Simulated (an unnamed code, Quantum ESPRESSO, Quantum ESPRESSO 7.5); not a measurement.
## 1T-ZrS2, 2 layers, AB stacking: capacitance across a vacuum gap

How does the Fermi level of 1T-ZrS2, 2 layers, AB stacking move as charge is added against a counter-electrode?

Method: plane-wave DFT, PBEsol, GBRV ultrasoft pseudopotentials (geometry by the unnamed code with PAW datasets; geometry under PBE-D3(BJ)), in Quantum ESPRESSO 7.5.

## Step 1: The starting structure

The cell holds 6 atoms: 4 S and 2 Zr. Cell: a = 3.680 Å, b = 3.680 Å, c = 25.602 Å, α = 90.0°, β = 90.0°, γ = 120.0°. It derives from ZrS2. Vacuum lies along c.

## Step 2: Geometry from the unnamed code

A relaxation in the unnamed code fixes the structure of this slab for the runs on it.

File input.yaml:

```yaml
crystal:
  lattice:
    - [3.68, 0.0, 0.0]
    - [-1.84, 3.1869734859, 0.0]
    - [0.0, 0.0, 25.6016082603]
  atoms:
    - { symbol: S, position: [0.6666666667, 0.3333333333, 0.3124803691] }
    - { symbol: Zr, position: [0.0, 0.0, 0.3740156465] }
    - { symbol: S, position: [0.3333333333, 0.6666666667, 0.4355509239] }
    - { symbol: S, position: [0.0, 0.0, 0.5644490761] }
    - { symbol: Zr, position: [0.3333333333, 0.6666666667, 0.6259843535] }
    - { symbol: S, position: [0.6666666667, 0.3333333333, 0.6875196309] }
kpoints:
  mp_grid: { grid: [12, 12, 1] }
hamiltonian:
  xc: pbe
  dispersion: d3bj
scf:
  occupations: { method: fermi_dirac, width: 0.05 }
  convergence: { dr2_threshold: 1.0e-08 }
efield:
  axis: 3
  dipole_correction: true
  ramp_position: 0.97
  ramp_width: 0.04
relax:
  f_tol: 0.01
  cell: { fix: [c, alpha, beta] }
output:
  write_potential: true
  write_density: true
  volumetric_format: npy
```

The run is started by

```console
$ dft run input.yaml --threads 4 --pin off --max-ram 8192MiB --backend cpu --events-out ev --progress --plain --runs-dir out
```

Numbers of over 12 decimals in the logs are rounded to 6 here.

What it wrote:

```text
Warning: relax.cell: scf.convergence.dr2_threshold = 1e-8 eV is looser than the 6e-10 eV advised for a relaxation that steers and ends on the stress (1e-10 eV for each atom of the cell: 6). What an SCF threshold leaves in a stress goes as its square root, and in the free energy as the threshold itself, and one threshold admits the most on a small cell: [figures from the program's tests cut] Set scf.convergence.dr2_threshold to 6e-10 eV or tighter. The threshold is an SCF's pass mark: one that does not reach it within its budget of iterations ends unconverged, or closes short of it on a stop that the run arms, and scf.convergence.dr2_threshold's page says what that costs each kind of run
Engine: dft, aarch64-unknown-linux-gnu
Pseudopotentials: kind: paw
Pseudopotential: S, paw, valence charge 6, recommended cutoff 420 eV (normal), S.paw
Pseudopotential: Zr, paw, valence charge 12, recommended cutoff 420 eV (normal), Zr.paw
Functional definition: PBE
  parameter kappa = 0.804
  parameter beta = 0.066725
  exchange = pbe_x(kappa = kappa, mu = beta*pi^2/3)
  correlation = pbe_c(beta = beta)
Crystal: 6 atoms, lattice volume = 300.257 Å³
Basis set: ecut = 420 eV, 5869 PW (Γ), exchange–correlation on 50×50×360 points (8 copies of the dense FFT grid, shifted against one another)
Bands: 30, of which v1, the nominal top of the filled ones, is band 24 counted from 1 (23 counted from 0)
Symmetry: 6 space group operations
k-points: 19 of 144 (time reversal used)
Non-local potential: S, projectors of the file, l = 0: 2, l = 1: 2, l = 2: 2
Non-local potential: Zr, projectors of the file, l = 0: 3, l = 1: 2, l = 2: 2, l = 3: 2
PAW form: soft (Blöchl's): semilocal exchange-correlation on the pseudo side does not see the compensation charge
PAW one-centre angular grid: S, 110 points (default); XC on 64 Gauss nodes
PAW one-centre angular grid: Zr, 590 points (default); XC on 64 Gauss nodes
Initial density: superposition of atomic densities (neutral atoms: chi_scale 0, normalization atom), corrected by the library's trained network
Initial wavefunctions: pseudopotential atomic-orbital guess
Functional: x = pbe(κ = 0.804, μ = 0.219515), c = pbe(β = 0.066725)
SCF iter   1: F=—  HF=-11986.582676 eV  |F-HF|=—  |Δ(HF+E_count)|=         —  Δρ=8.04e-4  dr2=6.14e-3  ethr=1.77e-3  p=0.000 e·Å  D=2.82e-4 V/Å  ΔV_dip=-0.01 eV  dr2_dipole=1.15e-6  V_vac-E_F(+/−)=5.85/5.86 eV  ⟨swp⟩=6.2  Hψ=2596  notcnv=0
efield: sawtooth ramp at fractional position 0.9700 (set: `efield.ramp_position`, or a place that a band, a saddle search or an elastic batch's reference lends), width 0.0400; the density the first Hamiltonian is built on has a dipole p = 0.000 e·Å; the dipole correction subtracts the counter field D = 2.82e-4 V/Å, which shifts the + side's vacuum level by -0.01 eV against the − side's; the planar-averaged density in the ramp window peaks in size at 3.4e-5 e/Å³
preconditioner: auto → Resta (q_TF=auto, 2.010 Å⁻¹)  ε∞=4.1  [insulator: Δε(μ)=0.721 eV  Ē_g=6.875 eV  σ=0.050 eV  W_gap=1.00  n_scr=34 (ndim 8)  ℏωp=12.1 eV  f_vac=0.500  D(μ)=0.00/eV (n_scr^D=0)  ε∞_Penn≈4.1  vacuum switching on, ρ_ref=3.4e-3 e/Å³]
SCF iter   2: F=—  HF=-11986.586584 eV  |F-HF|=—  |Δ(HF+E_count)|=   3.91e-3  Δρ=5.34e-4  dr2=1.52e-3  ethr=1.28e-5  p=0.000 e·Å  D=2.79e-5 V/Å  ΔV_dip=-0.00 eV  dr2_dipole=3.51e-7  V_vac-E_F(+/−)=5.94/5.94 eV  ⟨swp⟩=2.4  Hψ=1217  notcnv=0
SCF iter   3: F=—  HF=-11986.586921 eV  |F-HF|=—  |Δ(HF+E_count)|=   3.37e-4  Δρ=2.45e-4  dr2=5.11e-4  ethr=3.16e-6  p=0.000 e·Å  D=5.26e-5 V/Å  ΔV_dip=-0.00 eV  dr2_dipole=4.96e-8  V_vac-E_F(+/−)=5.95/5.95 eV  ⟨swp⟩=2.0  Hψ=770  notcnv=0
SCF iter   4: F=—  HF=-11986.587435 eV  |F-HF|=—  |Δ(HF+E_count)|=   5.14e-4  Δρ=8.43e-5  dr2=7.98e-5  ethr=1.06e-6  p=-0.000 e·Å  D=-2.40e-5 V/Å  ΔV_dip=0.00 eV  dr2_dipole=2.15e-8  V_vac-E_F(+/−)=6.00/5.99 eV  ⟨swp⟩=2.0  Hψ=788  notcnv=0
SCF iter   5: F=—  HF=-11986.587353 eV  |F-HF|=—  |Δ(HF+E_count)|=   8.17e-5  Δρ=5.06e-5  dr2=3.48e-5  ethr=1.66e-7  p=-0.000 e·Å  D=-2.22e-7 V/Å  ΔV_dip=0.00 eV  dr2_dipole=1.02e-8  V_vac-E_F(+/−)=6.01/6.01 eV  ⟨swp⟩=2.0  Hψ=799  notcnv=0
SCF iter   6: F=—  HF=-11986.587344 eV  |F-HF|=—  |Δ(HF+E_count)|=   8.99e-6  Δρ=2.92e-5  dr2=5.47e-6  ethr=7.24e-8  p=-0.000 e·Å  D=-8.55e-6 V/Å  ΔV_dip=0.00 eV  dr2_dipole=1.53e-9  V_vac-E_F(+/−)=6.02/6.02 eV  ⟨swp⟩=2.0  Hψ=801  notcnv=0
SCF iter   7: F=—  HF=-11986.587396 eV  |F-HF|=—  |Δ(HF+E_count)|=   5.21e-5  Δρ=8.03e-6  dr2=2.49e-7  ethr=1.14e-8  p=0.000 e·Å  D=6.46e-7 V/Å  ΔV_dip=-0.00 eV  dr2_dipole=2.48e-10  V_vac-E_F(+/−)=6.02/6.02 eV  ⟨swp⟩=2.0  Hψ=825  notcnv=0
SCF iter   8: F=—  HF=-11986.587397 eV  |F-HF|=—  |Δ(HF+E_count)|=   3.80e-7  Δρ=1.79e-6  dr2=1.66e-8  ethr=5.18e-10  p=-0.000 e·Å  D=-2.73e-6 V/Å  ΔV_dip=0.00 eV  dr2_dipole=1.09e-9  V_vac-E_F(+/−)=6.02/6.02 eV  ⟨swp⟩=2.0  Hψ=818  notcnv=0
SCF iter   9: F=—  HF=-11986.587397 eV  |F-HF|=—  |Δ(HF+E_count)|=   6.28e-9  Δρ=9.79e-7  dr2=1.49e-8  ethr=2.08e-11  p=0.000 e·Å  D=6.97e-6 V/Å  ΔV_dip=-0.00 eV  dr2_dipole=6.38e-9  V_vac-E_F(+/−)=6.02/6.02 eV  ⟨swp⟩=9.0  Hψ=3852  notcnv=0
SCF iter  10: F=-11986.587397 eV  HF=-11986.587397 eV  |F-HF|=1.47e-10  |Δ(HF+E_count)|=   1.70e-9  Δρ=1.85e-7  dr2=2.44e-10  ethr=2.08e-11  p=-0.000 e·Å  D=-4.99e-7 V/Å  ΔV_dip=0.00 eV  dr2_dipole=4.41e-11  V_vac-E_F(+/−)=6.02/6.02 eV  ⟨swp⟩=6.9  Hψ=3508  notcnv=0
SCF 1 converged in 10 iterations: F = -11986.587397 eV  dr2 = 2.44e-10
  greatest PAW one-centre occupation: 0.995 electrons in one spin orbital (limit 2), on the Zr atom at site 1 (counted from 0), in its partial waves of l = 0
relax step   1: F+E_penalty+E_count = -11986.58739679 eV  Δ(F+E_penalty+E_count) = +0.000e0 eV  max|allowed force component| = 1.363e0 eV/Å  Δτ_max = 0.0000 Å  P = -3.548 GPa  Ω = 300.257 Å³  fix = [c, alpha, beta]  reactions: c -4.817 GPa  (10 SCF iters, accepted)
Crystal: 6 atoms, lattice volume = 293.877 Å³
Basis set: ecut = 420 eV, 5689 PW (Γ), exchange–correlation on 50×50×360 points (8 copies of the dense FFT grid, shifted against one another)
Initial density: handed on by an earlier stage of this run
Initial wavefunctions: those handed on with the density
iter 1 solved again at ethr=1.35e-3 eV; its pass at ethr=3.10e-3 eV (dr2=6.50e-1 eV) is discarded
SCF iter   1: F=—  HF=-11986.989971 eV  |F-HF|=—  |Δ(HF+E_count)|=         —  Δρ=7.86e-3  dr2=7.40e-1  ethr=1.35e-3  p=-0.000 e·Å  D=-5.54e-7 V/Å  ΔV_dip=0.00 eV  dr2_dipole=3.84e-10  V_vac-E_F(+/−)=6.14/6.14 eV  ⟨swp⟩=1.1  Hψ=3250  notcnv=0
[...]
SCF iter  10: F=-11986.981254 eV  HF=-11986.981254 eV  |F-HF|=2.61e-9  |Δ(HF+E_count)|=   7.66e-9  Δρ=5.28e-7  dr2=3.16e-9  ethr=2.08e-11  p=-0.000 e·Å  D=-1.88e-6 V/Å  ΔV_dip=0.00 eV  dr2_dipole=4.95e-10  V_vac-E_F(+/−)=5.92/5.92 eV  ⟨swp⟩=7.8  Hψ=3846  notcnv=0
SCF 3 converged in 10 iterations: F = -11986.981254 eV  dr2 = 3.16e-9
relax step   3: F+E_penalty+E_count = -11986.98125367 eV  Δ(F+E_penalty+E_count) = -1.522e-1 eV  max|allowed force component| = 8.755e-2 eV/Å  Δτ_max = 0.1935 Å  P = -0.361 GPa  Ω = 295.437 Å³  energy of the carried Pulay correction = +1.869e-4 eV  fix = [c, alpha, beta]  reactions: c -0.500 GPa  (10 SCF iters, accepted)
[...]
relax step   4: F+E_penalty+E_count = -11986.99491470 eV  Δ(F+E_penalty+E_count) = -1.366e-2 eV  max|allowed force component| = 1.135e-1 eV/Å  Δτ_max = 0.1929 Å  P = -0.033 GPa  Ω = 293.877 Å³  energy of the carried Pulay correction = +2.481e-4 eV  fix = [c, alpha, beta]  reactions: c -0.084 GPa  (10 SCF iters, accepted)
[...]
relax step   5: F+E_penalty+E_count = -11986.99769321 eV  Δ(F+E_penalty+E_count) = -2.779e-3 eV  max|allowed force component| = 1.710e-2 eV/Å  Δτ_max = 0.0757 Å  P = -0.016 GPa  Ω = 294.600 Å³  energy of the carried Pulay correction = +2.197e-4 eV  fix = [c, alpha, beta]  reactions: c -0.046 GPa  (8 SCF iters, accepted)
[...]
relax step   6: F+E_penalty+E_count = -11986.99825223 eV  Δ(F+E_penalty+E_count) = -5.590e-4 eV  max|allowed force component| = 2.291e-3 eV/Å  Δτ_max = 0.0190 Å  P = -0.008 GPa  Ω = 294.534 Å³  energy of the carried Pulay correction = +2.223e-4 eV  fix = [c, alpha, beta]  reactions: c -0.027 GPa  (8 SCF iters, accepted)
Initial wavefunctions: pseudopotential atomic-orbital guess (no wavefunctions were taken with the density)
iter 1 solved again at ethr=1.12e-6 eV; its pass at ethr=3.10e-3 eV (dr2=5.38e-4 eV) is discarded
SCF iter   1: F=—  HF=-11986.997949 eV  |F-HF|=—  |Δ(HF+E_count)|=         —  Δρ=1.19e-5  dr2=5.77e-8  ethr=1.12e-6  p=0.000 e·Å  D=2.11e-6 V/Å  ΔV_dip=-0.00 eV  dr2_dipole=2.84e-10  V_vac-E_F(+/−)=5.93/5.93 eV  ⟨swp⟩=3.1  Hψ=4301  notcnv=0
efield: sawtooth ramp at fractional position 0.9700 (set: `efield.ramp_position`, or a place that a band, a saddle search or an elastic batch's reference lends), width 0.0400; the density the first Hamiltonian is built on has a dipole p = 0.000 e·Å; the dipole correction subtracts the counter field D = 2.11e-6 V/Å, which shifts the + side's vacuum level by -0.00 eV against the − side's; the planar-averaged density in the ramp window peaks in size at 3.6e-7 e/Å³
eigensolver tolerance schedule: the retry pair's looser diagonalisation over-reported the residual by 9319.84 of it (diagonalisation noise at an unbounded share of the residual, at the tolerance the schedule requests for it); recorded, not acted on — ethr = c·dr2/N_el stays at c = 1.0e-1
preconditioner: auto → Resta (q_TF=auto, 2.016 Å⁻¹)  ε∞=3.9  [insulator: Δε(μ)=0.932 eV  Ē_g=7.233 eV  σ=0.050 eV  W_gap=1.00  n_scr=34 (ndim 8)  ℏωp=12.2 eV  f_vac=0.527  D(μ)=0.00/eV (n_scr^D=0)  ε∞_Penn≈3.9  vacuum switching on, ρ_ref=3.8e-3 e/Å³]
SCF iter   2: F=—  HF=-11986.997998 eV  |F-HF|=—  |Δ(HF+E_count)|=   4.83e-5  Δρ=6.14e-6  dr2=2.40e-8  ethr=1.20e-10  p=-0.000 e·Å  D=-3.39e-7 V/Å  ΔV_dip=0.00 eV  dr2_dipole=2.61e-10  V_vac-E_F(+/−)=5.93/5.93 eV  ⟨swp⟩=4.1  Hψ=1722  notcnv=0
SCF iter   3: F=-11986.997998 eV  HF=-11986.997998 eV  |F-HF|=2.59e-9  |Δ(HF+E_count)|=   3.01e-8  Δρ=2.60e-6  dr2=6.96e-9  ethr=2.08e-11  p=0.000 e·Å  D=2.37e-6 V/Å  ΔV_dip=-0.00 eV  dr2_dipole=2.11e-10  V_vac-E_F(+/−)=5.93/5.93 eV  ⟨swp⟩=10.4  Hψ=4273  notcnv=0
SCF 7 converged in 3 iterations: F = -11986.997998 eV  dr2 = 6.96e-9
relax step   7: F+E_penalty+E_count = -11986.99799771 eV  Δ(F+E_penalty+E_count) = +2.545e-4 eV  max|allowed force component| = 2.195e-3 eV/Å  Δτ_max = 0.0000 Å  P = -0.007 GPa  Ω = 294.534 Å³  fix = [c, alpha, beta]  reactions: c -0.026 GPa  stress off target by 2.44e-3 GPa on what of the cell is left free  SCF on the basis re-selected at this cell (its energy is not comparable with the rows above)  (3 SCF iters)
basis re-selected at this cell: Δ(F+E_penalty+E_count) = +2.545e-4 eV, ΔP = +0.001 GPa vs the last step (what re-selecting the basis moved, of the pressure what is left beyond the Pulay correction that the steps carried, after the strain that the cell walked since its last selection, with what the two solves' SCF thresholds leave and, on support functions, any second-order correction that the steps lacked; it is no m [...]
SCF converged after 3 iterations
Free energy (F): -11986.997998 eV
Harris-Foulkes:  -11986.997998 eV  (|F-HF|=2.59e-9)
Internal energy: -11986.997992 eV  (E = F + TS)
E sigma→0 (E₀):  -11986.997995 eV
Entropy (-TS):   -0.000005 eV (-0.001 meV/atom)
Fermi energy:    0.244281 eV
Dipole field:    D = -0.000014 V/Å  (p = -0.000022 e·Å, saw-weighted, corrected)
Work function:   Φ+ = 5.9303 eV   Φ− = 5.9300 eV
Levels:          The Fermi level and band energies are counted from a zero that moves with the ramp; work functions are not
--- Per-component energies (eV) ---
  E_band       = -674.539952
  E_kinetic    = 1094.117673
  E_local      = -27744.545054  (includes V_loc(G=0)·N_el)
  E_nonlocal   = 269.243568
  E_hartree    = 13309.637186
  E_xc         = -713.965642
  E_vxc        = -734.201139  (∫ρ·V_xc dr)
  E_paw        = -8307.695422  (= ΣΔE_a)
  E_vpaw       = -178.433551  (= ΣTr[D̂ρ^β])
  E_aug_tail   = 0.000054  (compensation charges beyond the density's cutoff)
  E_efield     = 0.000000  (sawtooth field / dipole correction)
  E_vefield    = 0.000169  (∫n·V_field dr)
  E_ewald      = 10107.980754
  E_disp       = -1.771110  (pairwise vdW)
  E_smearing   = -0.000005  (= −TS)
  E_closure    = 0.000000  (closes the sum)
  Σ components = -11986.997998   (vs F -11986.997998, Δ=0.00e0)
--- Forces (eV/Å), atoms counted from 1 ---
  atom   1  S      0.00000000     0.00000000     0.00219660
  atom   2  Zr     0.00000000    -0.00000000     0.00199724
  atom   3  S     -0.00000000    -0.00000000     0.00191018
  atom   4  S      0.00000000     0.00000000    -0.00186723
  atom   5  Zr     0.00000000     0.00000000    -0.00206566
  atom   6  S      0.00000000    -0.00000000    -0.00215869
  max |Σ_I F_I| component: 1.24e-5 eV/Å
--- Stress (GPa, compression-positive) ---
        0.002436       0.000000       0.000000
        0.000000       0.002436       0.000000
       -0.000000       0.000000      -0.025729
  P = ⅓ Tr σ = -0.0070 GPa (-0.070 kbar)
--- Band table (eV; the first three rows and the last of 19) ---
  k-point 0: bands = [... 20 lower, -0.2837, -0.2837, -0.2067, -0.2067, 1.4429, 1.4429, 1.4565, 1.4565, ... 2 higher]
  k-point 1: bands = [... 20 lower, -0.6770, -0.4920, -0.4842, -0.4087, 1.4981, 1.5389, 1.6838, 1.7173, ... 2 higher]
  k-point 2: bands = [... 20 lower, -0.8834, -0.8642, -0.7732, -0.4190, 1.3937, 1.5077, 2.1652, 2.2126, ... 2 higher]
  k-point 18: bands = [... 20 lower, -2.0869, -2.0702, -1.6363, -1.6363, 2.2079, 2.2080, 2.8617, 2.9470, ... 2 higher]
--- Relaxed structure (6 steps of the walk, 6 accepted, 1 SCFs on fresh bases) ---
  F+E_penalty+E_count = -11986.99799771 eV   max|allowed force component| = 2.195e-3 eV/Å   (the final SCF, on the basis selected at the relaxed cell)
  cell:  # Å, volume = 294.5342 Å³
    - [3.644760, 0, 0]
    - [-1.822380, 3.156455, 0]
    - [0, 0, 25.6016082603]
  atoms:
    - { symbol: S, position: [0.666667, 0.333333, 0.327664] }
    - { symbol: Zr, position: [7.085492509626686e-18, 3.174431552185012e-18, 0.384694] }
    - { symbol: S, position: [0.333333, 0.666667, 0.441567] }
    - { symbol: S, position: [-3.991913937950637e-18, -1.788451196726379e-18, 0.558433] }
    - { symbol: Zr, position: [0.333333, 0.666667, 0.615306] }
    - { symbol: S, position: [0.666667, 0.333333, 0.672336] }
```

Elapsed: 36 s, on 4 threads of Arm Neoverse V1, shared host; peak memory 0.62 GiB; 2.3 min of CPU time.

Relaxation path:

| step | energy less that of the first step (eV) | largest force component (eV/Å) | pressure (GPa) | volume (Å³) |
| --- | --- | --- | --- | --- |
| 1 | 0.0000 | 1.3632 | -3.55 | 300.26 |
| 2 | -0.2416 | 0.9224 | 1.91 | 293.88 |
| 3 | -0.3939 | 0.0876 | -0.36 | 295.44 |
| 4 | -0.4075 | 0.1135 | -0.03 | 293.88 |
| 5 | -0.4103 | 0.0171 | -0.02 | 294.60 |
| 6 | -0.4109 | 0.0023 | -0.01 | 294.53 |
| 7* | -0.4106 | 0.0022 | -0.01 | 294.53 |

Relaxation steps marked * repeat the geometry before them on a plane-wave basis chosen anew for their cell, so energy and pressure can jump there.

| cell as run | before | after | change |
| --- | --- | --- | --- |
| a (Å) | 3.680 | 3.645 | -1.0 % |
| b (Å) | 3.680 | 3.645 | -1.0 % |

The atoms that moved most (Å, along periodic axes as changes of fractional coordinates times the final cell, across vacuum about the mean position):

| atom | dx | dy | dz | length |
| --- | --- | --- | --- | --- |
| S6 | 0.000 | 0.000 | -0.389 | 0.389 |
| S1 | 0.000 | 0.000 | 0.389 | 0.389 |
| Zr2 | 0.000 | 0.000 | 0.273 | 0.273 |
| Zr5 | 0.000 | 0.000 | -0.273 | 0.273 |
| S4 | 0.000 | 0.000 | -0.154 | 0.154 |
| S3 | 0.000 | 0.000 | 0.154 | 0.154 |

Final coordinates:

```xyz
6
Lattice="3.6448 0.0000 0.0000 -1.8224 3.1565 0.0000 0.0000 0.0000 25.6016" Properties=species:S:1:pos:R:3
S     1.8224    1.0522    8.3887
Zr    0.0000    0.0000    9.8488
S     0.0000    2.1043   11.3048
S     0.0000    0.0000   14.2968
Zr    0.0000    2.1043   15.7528
S     1.8224    1.0522   17.2129
```

Numbers from this step:

| Property | Result |
| --- | --- |
| free energy | -11986.9980 eV |
| Fermi energy | 0.2443 eV |
| gap by band count | 0.9318 eV |
| symmetry operations | 6 |
| dipole along the normal | -2.24e-5 e·Å |
| vacuum level at the upper face over a Fermi level inside the gap | 5.930 eV |
| vacuum level at the lower face over a Fermi level inside the gap | 5.930 eV |

[end of part 1 of 6]

[Logs are printed without paths, hosts, clocks, repeated set-up lines and the standing remarks that a program may print on its own settings, such as how far it seeks lower states.]

[Hosts, paths, dates, database ids (printed as entryN), source tags and the programs' standing remarks are cut or masked in the printed files.]

[Maps of the electrostatic potential energy from the unnamed code leave out the sawtooth potential of an applied field or a dipole correction, so their vacuum need not be flat; planar profiles and work functions include it.]
